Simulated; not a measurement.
# Zn(0001) with 2 layers of random Zn-W, 2x2: scattering by chemical disorder, part 2 of 2

How strongly does chemical disorder scatter in Zn(0001) with 2 layers of random Zn-W, 2x2?

unnamed code; plane-wave DFT, PBE, PAW files; ballistic transport by layer matching (Landauer), zero bias; PAW set soft_1.

So far. Step 2 (With 2 alloy layers): Over the solved energies the transmission per spin lies between 1.06 and 1.08, out of 2.80 channels of the lead on average (up to 3.01). The log calls the step of a lead's potential too much.

## 3. With 6 alloy layers

In 6 layers a share of 0.25 of the sites is given to W at random. A fresh draw is used; the growth of the resistance with length is what counts.

System of this step: Zn(0001) with 6 layers of random Zn-W, 2x2. The cell holds 64 atoms: 58 Zn and 6 W. Cell: a = 5.330 Å, b = 5.330 Å, c = 39.574 Å, α = 90.0°, β = 90.0°, γ = 120.0°. It derives from Zn. Regions: lead, 40 atoms (40 Zn); scattering region, 24 atoms (18 Zn and 6 W). The structure is stacked along c, and the current runs across the ab planes.

Input file input.yaml:

```yaml
crystal:
  lattice:
    - [5.3296, 0.0, 0.0]
    - [-2.6648, 4.615568992, 0.0]
    - [0.0, 0.0, 39.5736]
  atoms:
    - { symbol: Zn, position: [0.1666666667, 0.3333333333, 0.03125] }
    - { symbol: Zn, position: [0.1666666667, 0.8333333333, 0.03125] }
    - { symbol: Zn, position: [0.6666666667, 0.3333333333, 0.03125] }
    - { symbol: Zn, position: [0.6666666667, 0.8333333333, 0.03125] }
    - { symbol: Zn, position: [0.3333333333, 0.1666666667, 0.09375] }
    - { symbol: Zn, position: [0.3333333333, 0.6666666667, 0.09375] }
    - { symbol: Zn, position: [0.8333333333, 0.1666666667, 0.09375] }
    - { symbol: Zn, position: [0.8333333333, 0.6666666667, 0.09375] }
    - { symbol: Zn, position: [0.1666666667, 0.3333333333, 0.15625] }
    - { symbol: Zn, position: [0.1666666667, 0.8333333333, 0.15625] }
    - { symbol: Zn, position: [0.6666666667, 0.3333333333, 0.15625] }
    - { symbol: Zn, position: [0.6666666667, 0.8333333333, 0.15625] }
    - { symbol: Zn, position: [0.3333333333, 0.1666666667, 0.21875] }
    - { symbol: Zn, position: [0.3333333333, 0.6666666667, 0.21875] }
    - { symbol: Zn, position: [0.8333333333, 0.1666666667, 0.21875] }
    - { symbol: Zn, position: [0.8333333333, 0.6666666667, 0.21875] }
    - { symbol: Zn, position: [0.1666666667, 0.3333333333, 0.28125] }
    - { symbol: Zn, position: [0.1666666667, 0.8333333333, 0.28125] }
    - { symbol: Zn, position: [0.6666666667, 0.3333333333, 0.28125] }
    - { symbol: Zn, position: [0.6666666667, 0.8333333333, 0.28125] }
    - { symbol: Zn, position: [0.3333333333, 0.1666666667, 0.34375] }
    - { symbol: W, position: [0.3333333333, 0.6666666667, 0.34375] }
    - { symbol: Zn, position: [0.8333333333, 0.1666666667, 0.34375] }
    - { symbol: Zn, position: [0.8333333333, 0.6666666667, 0.34375] }
    - { symbol: Zn, position: [0.1666666667, 0.3333333333, 0.40625] }
    - { symbol: Zn, position: [0.1666666667, 0.8333333333, 0.40625] }
    - { symbol: Zn, position: [0.6666666667, 0.3333333333, 0.40625] }
    - { symbol: Zn, position: [0.6666666667, 0.8333333333, 0.40625] }
    - { symbol: W, position: [0.3333333333, 0.1666666667, 0.46875] }
    - { symbol: Zn, position: [0.3333333333, 0.6666666667, 0.46875] }
    - { symbol: Zn, position: [0.8333333333, 0.1666666667, 0.46875] }
    - { symbol: Zn, position: [0.8333333333, 0.6666666667, 0.46875] }
    - { symbol: W, position: [0.1666666667, 0.3333333333, 0.53125] }
    - { symbol: W, position: [0.1666666667, 0.8333333333, 0.53125] }
    - { symbol: Zn, position: [0.6666666667, 0.3333333333, 0.53125] }
    - { symbol: W, position: [0.6666666667, 0.8333333333, 0.53125] }
    - { symbol: W, position: [0.3333333333, 0.1666666667, 0.59375] }
    - { symbol: Zn, position: [0.3333333333, 0.6666666667, 0.59375] }
    - { symbol: Zn, position: [0.8333333333, 0.1666666667, 0.59375] }
    - { symbol: Zn, position: [0.8333333333, 0.6666666667, 0.59375] }
    - { symbol: Zn, position: [0.1666666667, 0.3333333333, 0.65625] }
    - { symbol: Zn, position: [0.1666666667, 0.8333333333, 0.65625] }
    - { symbol: Zn, position: [0.6666666667, 0.3333333333, 0.65625] }
    - { symbol: Zn, position: [0.6666666667, 0.8333333333, 0.65625] }
    - { symbol: Zn, position: [0.3333333333, 0.1666666667, 0.71875] }
    - { symbol: Zn, position: [0.3333333333, 0.6666666667, 0.71875] }
    - { symbol: Zn, position: [0.8333333333, 0.1666666667, 0.71875] }
    - { symbol: Zn, position: [0.8333333333, 0.6666666667, 0.71875] }
    - { symbol: Zn, position: [0.1666666667, 0.3333333333, 0.78125] }
    - { symbol: Zn, position: [0.1666666667, 0.8333333333, 0.78125] }
    - { symbol: Zn, position: [0.6666666667, 0.3333333333, 0.78125] }
    - { symbol: Zn, position: [0.6666666667, 0.8333333333, 0.78125] }
    - { symbol: Zn, position: [0.3333333333, 0.1666666667, 0.84375] }
    - { symbol: Zn, position: [0.3333333333, 0.6666666667, 0.84375] }
    - { symbol: Zn, position: [0.8333333333, 0.1666666667, 0.84375] }
    - { symbol: Zn, position: [0.8333333333, 0.6666666667, 0.84375] }
    - { symbol: Zn, position: [0.1666666667, 0.3333333333, 0.90625] }
    - { symbol: Zn, position: [0.1666666667, 0.8333333333, 0.90625] }
    - { symbol: Zn, position: [0.6666666667, 0.3333333333, 0.90625] }
    - { symbol: Zn, position: [0.6666666667, 0.8333333333, 0.90625] }
    - { symbol: Zn, position: [0.3333333333, 0.1666666667, 0.96875] }
    - { symbol: Zn, position: [0.3333333333, 0.6666666667, 0.96875] }
    - { symbol: Zn, position: [0.8333333333, 0.1666666667, 0.96875] }
    - { symbol: Zn, position: [0.8333333333, 0.6666666667, 0.96875] }
kpoints:
  mp_grid: { grid: [5, 5, 1] }
hamiltonian:
  xc: pbe
  pseudopotentials: { kind: paw, paw: { folder: soft_1 } }
scf:
  occupations: { method: fermi_dirac, width: 0.1 }
output:
  transmission:
    leads: [[0, 8]]
    kmesh: [10, 10]
    e_range: [-0.05, 0.05]
    de: 0.05
  write_potential: true
  write_density: true
  volumetric_format: npy
```

On the command line:

```console
> dft run input.yaml --threads 4 --pin off --max-ram 15360MiB --backend cpu --events-out ev --progress --plain --runs-dir out
```

Numbers of over 12 decimals in the logs are rounded to 6 here.

Log:

```text
[...]
Crystal: 64 atoms, lattice volume = 973.476 Å³
Basis set: ecut = 420 eV, 18967 PW (Γ)
Bands: 468, of which v1, the nominal top of the filled ones, is band 390 counted from 1 (389 counted from 0)
Symmetry: 2 space group operations
[...]
k-points: 9 of 25 (time reversal used)
[...]
SCF iter   1: F=—  HF=-254823.091792 eV  |F-HF|=—  |Δ(HF+E_count)|=         —  Δρ=5.16e-2  dr2=9.37e1  ethr=3.10e-3  ⟨swp⟩=5.8  Hψ=17858  notcnv=0  defer=229
[...]
SCF iter  18: F=-254813.292569 eV  HF=-254813.292569 eV  |F-HF|=3.24e-8  |Δ(HF+E_count)|=   1.34e-9  Δρ=5.15e-7  dr2=3.24e-8  ethr=1.28e-11  ⟨swp⟩=11.2  Hψ=16192  notcnv=0
SCF 1 converged in 18 iterations: F = -254813.292569 eV  dr2 = 3.24e-8
[...]
transmission: 184 of 1829 steps passed
transmission: 368 of 1829 steps passed
[...]
transmission: 1829 of 1829 steps passed
SCF converged after 18 iterations
Free energy (F): -254813.292569 eV
[...]
Internal energy: -254812.622622 eV  (E = F + TS)
E sigma→0 (E₀):  -254812.957596 eV
Entropy (-TS):   -0.669947 eV (-10.468 meV/atom)
Fermi energy:    12.014358 eV
[...]
--- Band table (eV; the first three rows and the last of 9) ---
  k-point 0: bands = [... 386 lower, 11.0930, 11.1579, 11.1840, 11.2893, 11.2916, 11.5308, 11.5633, 11.8412, ... 74 higher]
  k-point 1: bands = [... 386 lower, 11.5308, 11.6156, 11.7514, 11.8039, 11.8390, 11.9011, 11.9698, 12.0723, ... 74 higher]
  k-point 2: bands = [... 386 lower, 11.8106, 11.9227, 11.9849, 12.1743, 12.2520, 12.4339, 12.4890, 12.5688, ... 74 higher]
  k-point 8: bands = [... 386 lower, 11.9886, 12.0727, 12.1256, 12.3621, 12.4277, 12.4577, 12.6676, 12.7216, ... 74 higher]
--- Transmission ---
  basis      : 211 plane waves across, 59 finite elements along
  points     : 31, standing for a mesh of 10 x 10
[...]
channels       : 3.010000e0 a spin
[...]
junction   : crystal 0 to crystal 0, -0.70 to 33.93 Å
    transmission   : 5.809743e-1 a spin
[...]
```

Elapsed: 12 min, on 4 threads of Arm Neoverse V1, shared host; peak memory 8.5 GiB; 48 min of CPU time.

Numbers from this step:

```
free energy                                   : -254813.2926 eV
energy at zero smearing                       : -254812.9576 eV
Fermi energy                                  : 12.01 eV
transmission per spin nearest the Fermi level : 0.5810
step of the lead's potential                  : 40.7 meV
```

Per spin. The transmission, zone mean by energy, zero at the Fermi level:

| energy (eV) | transmission, zone mean |
| --- | --- |
| -0.0500 | 0.633 |
| 0.0000 | 0.581 |
| 0.0500 | 0.579 |

Over the solved energies the transmission per spin lies between 0.579 and 0.633, out of 2.82 channels of the lead on average (up to 3.01). The log calls the step of a lead's potential too much.

## 4. With 10 alloy layers

In 10 layers a share of 0.25 of the sites is given to W at random. A fresh draw is used; the growth of the resistance with length is what counts.

System of this step: Zn(0001) with 10 layers of random Zn-W, 2x2. The cell holds 80 atoms: 70 Zn and 10 W. Cell: a = 5.330 Å, b = 5.330 Å, c = 49.467 Å, α = 90.0°, β = 90.0°, γ = 120.0°. It derives from Zn. Regions: lead, 40 atoms (40 Zn); scattering region, 40 atoms (30 Zn and 10 W). The structure is stacked along c, and the current runs across the ab planes.

Input file input.yaml:

```yaml
crystal:
  lattice:
    - [5.3296, 0.0, 0.0]
    - [-2.6648, 4.615568992, 0.0]
    - [0.0, 0.0, 49.467]
  atoms:
    - { symbol: Zn, position: [0.1666666667, 0.3333333333, 0.025] }
    - { symbol: Zn, position: [0.1666666667, 0.8333333333, 0.025] }
    - { symbol: Zn, position: [0.6666666667, 0.3333333333, 0.025] }
    - { symbol: Zn, position: [0.6666666667, 0.8333333333, 0.025] }
    - { symbol: Zn, position: [0.3333333333, 0.1666666667, 0.075] }
    - { symbol: Zn, position: [0.3333333333, 0.6666666667, 0.075] }
    - { symbol: Zn, position: [0.8333333333, 0.1666666667, 0.075] }
    - { symbol: Zn, position: [0.8333333333, 0.6666666667, 0.075] }
    - { symbol: Zn, position: [0.1666666667, 0.3333333333, 0.125] }
    - { symbol: Zn, position: [0.1666666667, 0.8333333333, 0.125] }
    - { symbol: Zn, position: [0.6666666667, 0.3333333333, 0.125] }
    - { symbol: Zn, position: [0.6666666667, 0.8333333333, 0.125] }
    - { symbol: Zn, position: [0.3333333333, 0.1666666667, 0.175] }
    - { symbol: Zn, position: [0.3333333333, 0.6666666667, 0.175] }
    - { symbol: Zn, position: [0.8333333333, 0.1666666667, 0.175] }
    - { symbol: Zn, position: [0.8333333333, 0.6666666667, 0.175] }
    - { symbol: Zn, position: [0.1666666667, 0.3333333333, 0.225] }
    - { symbol: Zn, position: [0.1666666667, 0.8333333333, 0.225] }
    - { symbol: Zn, position: [0.6666666667, 0.3333333333, 0.225] }
    - { symbol: Zn, position: [0.6666666667, 0.8333333333, 0.225] }
    - { symbol: Zn, position: [0.3333333333, 0.1666666667, 0.275] }
    - { symbol: Zn, position: [0.3333333333, 0.6666666667, 0.275] }
    - { symbol: Zn, position: [0.8333333333, 0.1666666667, 0.275] }
    - { symbol: Zn, position: [0.8333333333, 0.6666666667, 0.275] }
    - { symbol: Zn, position: [0.1666666667, 0.3333333333, 0.325] }
    - { symbol: Zn, position: [0.1666666667, 0.8333333333, 0.325] }
    - { symbol: W, position: [0.6666666667, 0.3333333333, 0.325] }
    - { symbol: Zn, position: [0.6666666667, 0.8333333333, 0.325] }
    - { symbol: W, position: [0.3333333333, 0.1666666667, 0.375] }
    - { symbol: Zn, position: [0.3333333333, 0.6666666667, 0.375] }
    - { symbol: Zn, position: [0.8333333333, 0.1666666667, 0.375] }
    - { symbol: Zn, position: [0.8333333333, 0.6666666667, 0.375] }
    - { symbol: Zn, position: [0.1666666667, 0.3333333333, 0.425] }
    - { symbol: W, position: [0.1666666667, 0.8333333333, 0.425] }
    - { symbol: Zn, position: [0.6666666667, 0.3333333333, 0.425] }
    - { symbol: Zn, position: [0.6666666667, 0.8333333333, 0.425] }
    - { symbol: Zn, position: [0.3333333333, 0.1666666667, 0.475] }
    - { symbol: Zn, position: [0.3333333333, 0.6666666667, 0.475] }
    - { symbol: W, position: [0.8333333333, 0.1666666667, 0.475] }
    - { symbol: W, position: [0.8333333333, 0.6666666667, 0.475] }
    - { symbol: Zn, position: [0.1666666667, 0.3333333333, 0.525] }
    - { symbol: Zn, position: [0.1666666667, 0.8333333333, 0.525] }
    - { symbol: W, position: [0.6666666667, 0.3333333333, 0.525] }
    - { symbol: Zn, position: [0.6666666667, 0.8333333333, 0.525] }
    - { symbol: Zn, position: [0.3333333333, 0.1666666667, 0.575] }
    - { symbol: Zn, position: [0.3333333333, 0.6666666667, 0.575] }
    - { symbol: Zn, position: [0.8333333333, 0.1666666667, 0.575] }
    - { symbol: Zn, position: [0.8333333333, 0.6666666667, 0.575] }
    - { symbol: Zn, position: [0.1666666667, 0.3333333333, 0.625] }
    - { symbol: Zn, position: [0.1666666667, 0.8333333333, 0.625] }
    - { symbol: W, position: [0.6666666667, 0.3333333333, 0.625] }
    - { symbol: Zn, position: [0.6666666667, 0.8333333333, 0.625] }
    - { symbol: W, position: [0.3333333333, 0.1666666667, 0.675] }
    - { symbol: Zn, position: [0.3333333333, 0.6666666667, 0.675] }
    - { symbol: W, position: [0.8333333333, 0.1666666667, 0.675] }
    - { symbol: Zn, position: [0.8333333333, 0.6666666667, 0.675] }
    - { symbol: Zn, position: [0.1666666667, 0.3333333333, 0.725] }
    - { symbol: Zn, position: [0.1666666667, 0.8333333333, 0.725] }
    - { symbol: Zn, position: [0.6666666667, 0.3333333333, 0.725] }
    - { symbol: W, position: [0.6666666667, 0.8333333333, 0.725] }
    - { symbol: Zn, position: [0.3333333333, 0.1666666667, 0.775] }
    - { symbol: Zn, position: [0.3333333333, 0.6666666667, 0.775] }
    - { symbol: Zn, position: [0.8333333333, 0.1666666667, 0.775] }
    - { symbol: Zn, position: [0.8333333333, 0.6666666667, 0.775] }
    - { symbol: Zn, position: [0.1666666667, 0.3333333333, 0.825] }
    - { symbol: Zn, position: [0.1666666667, 0.8333333333, 0.825] }
    - { symbol: Zn, position: [0.6666666667, 0.3333333333, 0.825] }
    - { symbol: Zn, position: [0.6666666667, 0.8333333333, 0.825] }
    - { symbol: Zn, position: [0.3333333333, 0.1666666667, 0.875] }
    - { symbol: Zn, position: [0.3333333333, 0.6666666667, 0.875] }
    - { symbol: Zn, position: [0.8333333333, 0.1666666667, 0.875] }
    - { symbol: Zn, position: [0.8333333333, 0.6666666667, 0.875] }
    - { symbol: Zn, position: [0.1666666667, 0.3333333333, 0.925] }
    - { symbol: Zn, position: [0.1666666667, 0.8333333333, 0.925] }
    - { symbol: Zn, position: [0.6666666667, 0.3333333333, 0.925] }
    - { symbol: Zn, position: [0.6666666667, 0.8333333333, 0.925] }
    - { symbol: Zn, position: [0.3333333333, 0.1666666667, 0.975] }
    - { symbol: Zn, position: [0.3333333333, 0.6666666667, 0.975] }
    - { symbol: Zn, position: [0.8333333333, 0.1666666667, 0.975] }
    - { symbol: Zn, position: [0.8333333333, 0.6666666667, 0.975] }
kpoints:
  mp_grid: { grid: [5, 5, 1] }
hamiltonian:
  xc: pbe
  pseudopotentials: { kind: paw, paw: { folder: soft_1 } }
scf:
  occupations: { method: fermi_dirac, width: 0.1 }
output:
  transmission:
    leads: [[0, 8]]
    kmesh: [10, 10]
    e_range: [-0.05, 0.05]
    de: 0.05
  write_potential: true
  write_density: true
  volumetric_format: npy
```

Log:

```text
[...]
Crystal: 80 atoms, lattice volume = 1216.845 Å³
Basis set: ecut = 420 eV, 23715 PW (Γ)
Bands: 588, of which v1, the nominal top of the filled ones, is band 490 counted from 1 (489 counted from 0)
Symmetry: 1 space group operations
[...]
k-points: 13 of 25 (time reversal used)
[...]
SCF iter   1: F=—  HF=-336193.943239 eV  |F-HF|=—  |Δ(HF+E_count)|=         —  Δρ=5.21e-2  dr2=2.44e2  ethr=3.10e-3  ⟨swp⟩=5.9  Hψ=32483  notcnv=0  defer=370
[...]
SCF iter  16: F=-336180.272776 eV  HF=-336180.272776 eV  |F-HF|=1.97e-8  |Δ(HF+E_count)|=   5.27e-8  Δρ=9.27e-7  dr2=2.52e-8  ethr=1.02e-11  ⟨swp⟩=11.2  Hψ=36345  notcnv=0
SCF 1 converged in 16 iterations: F = -336180.272776 eV  dr2 = 2.52e-8
[...]
transmission: 386 of 3848 steps passed
transmission: 770 of 3848 steps passed
[...]
transmission: 3848 of 3848 steps passed
SCF converged after 16 iterations
Free energy (F): -336180.272776 eV
[...]
Internal energy: -336179.359975 eV  (E = F + TS)
E sigma→0 (E₀):  -336179.816376 eV
Entropy (-TS):   -0.912801 eV (-11.410 meV/atom)
Fermi energy:    12.337605 eV
[...]
--- Band table (eV; the first three rows and the last of 13) ---
  k-point 0: bands = [... 486 lower, 11.7131, 11.7580, 11.8638, 11.9198, 11.9426, 11.9974, 12.1324, 12.1815, ... 94 higher]
  k-point 1: bands = [... 486 lower, 11.9673, 12.1165, 12.1400, 12.1516, 12.2272, 12.2613, 12.3076, 12.3894, ... 94 higher]
  k-point 2: bands = [... 486 lower, 12.2003, 12.2413, 12.3322, 12.4036, 12.5474, 12.6716, 12.7702, 12.8292, ... 94 higher]
  k-point 12: bands = [... 486 lower, 11.9924, 12.0660, 12.1540, 12.2429, 12.2851, 12.3466, 12.3890, 12.4785, ... 94 higher]
--- Transmission ---
  basis      : 211 plane waves across, 74 finite elements along
  points     : 52, standing for a mesh of 10 x 10
[...]
channels       : 3.010000e0 a spin
[...]
junction   : crystal 0 to crystal 0, 1.78 to 46.30 Å
    transmission   : 4.166190e-1 a spin
[...]
```

Run time: 31 min. Hardware: 4 threads; peak memory 9.8 GiB; 2 h of CPU time.

Numbers from this step:

| Item | Value |
| --- | --- |
| free energy | -336180.2728 eV |
| energy at zero smearing | -336179.8164 eV |
| Fermi energy | 12.34 eV |
| transmission per spin nearest the Fermi level | 0.4166 |
| step of the lead's potential | 45.7 meV |

Per spin. Table of transmission, zone mean by energy, zero at the Fermi level:

| energy (eV) | transmission, zone mean |
| --- | --- |
| -0.0500 | 0.450 |
| 0.0000 | 0.417 |
| 0.0500 | 0.363 |

Over the solved energies the transmission per spin lies between 0.363 and 0.450, out of 2.83 channels of the lead on average (up to 3.01). The log calls the step of a lead's potential too much.

## 5. The fit

This step: plane-wave DFT, PBE, PAW files; ballistic transport by layer matching (Landauer), zero bias; residual resistivity from the slope of the area resistance, atoms on the host's lattice; PAW set soft_1.

Numbers from this step:

* resistivity: 241.7 µΩ cm
* intercept: 0.6281 fΩ m²
* scatter about the fit: 0.02253 fΩ m²

Resistance, by row:

| run | length (Å) | T | channels N | RA (fΩ m²) |
| --- | --- | --- | --- | --- |
| n2 | 4.947 | 1.068 | 2.803 | 1.84 |
| n6 | 14.84 | 0.5978 | 2.817 | 4.183 |
| n10 | 24.73 | 0.4099 | 2.83 | 6.623 |

Area resistance against length of the alloy:

| length of the alloy (Å) | area resistance (fΩ m²) |
| --- | --- |
| 4.95 | 1.84 |
| 14.84 | 4.18 |
| 24.73 | 6.62 |

The area resistance goes from 1.8 to 6.6 fΩ m² between 4.9 and 24.7 Å, a slope of 242 µΩ cm.

By hand from the end points: (6.623 − 1.840) fΩ m² / (24.73 − 4.95) Å = 242 µΩ cm, since 1 fΩ m² per Å is 1000 µΩ cm.

## 6. Results

```json
{"resistivity from the slope": "242 µΩ cm", "area resistance over 4.95 Å": "1.84 fΩ m²", "area resistance over 14.8 Å": "4.18 fΩ m²", "area resistance over 24.7 Å": "6.62 fΩ m²"}
```

In words: The slope gives 242 µΩ cm. The points scatter by 0.023 fΩ m² about the line, with one random draw a length in a 2x2 cell, so the slope is a rough value. Read with a model of isotropic scattering on a spherical Fermi surface and the lead's 0.88×10¹⁵ S/m², this slope means a mean free path near 3.5 Å; over these lengths the model's slope is within 3 % of its bulk resistivity, though a free path of a few ångströms strains the picture. The draw over the shortest length came out nearly ordered, with 8 symmetry operations, so that point is a poor sample of a random alloy. The atoms sit on the host's lattice, so scattering by size misfit is left out. Spin-orbit coupling is left out, which matters for W. A lead's potential steps by up to 46 meV from period to period, which the log calls too much, so longer leads could move the result.

[Logs are printed without paths, hosts, clocks, repeated set-up lines and the standing remarks that a program may print on its own settings, such as how far it seeks lower states.]

[Hosts, paths, dates, database ids (printed as entryN), source tags and the programs' standing remarks are cut or masked in the printed files.]
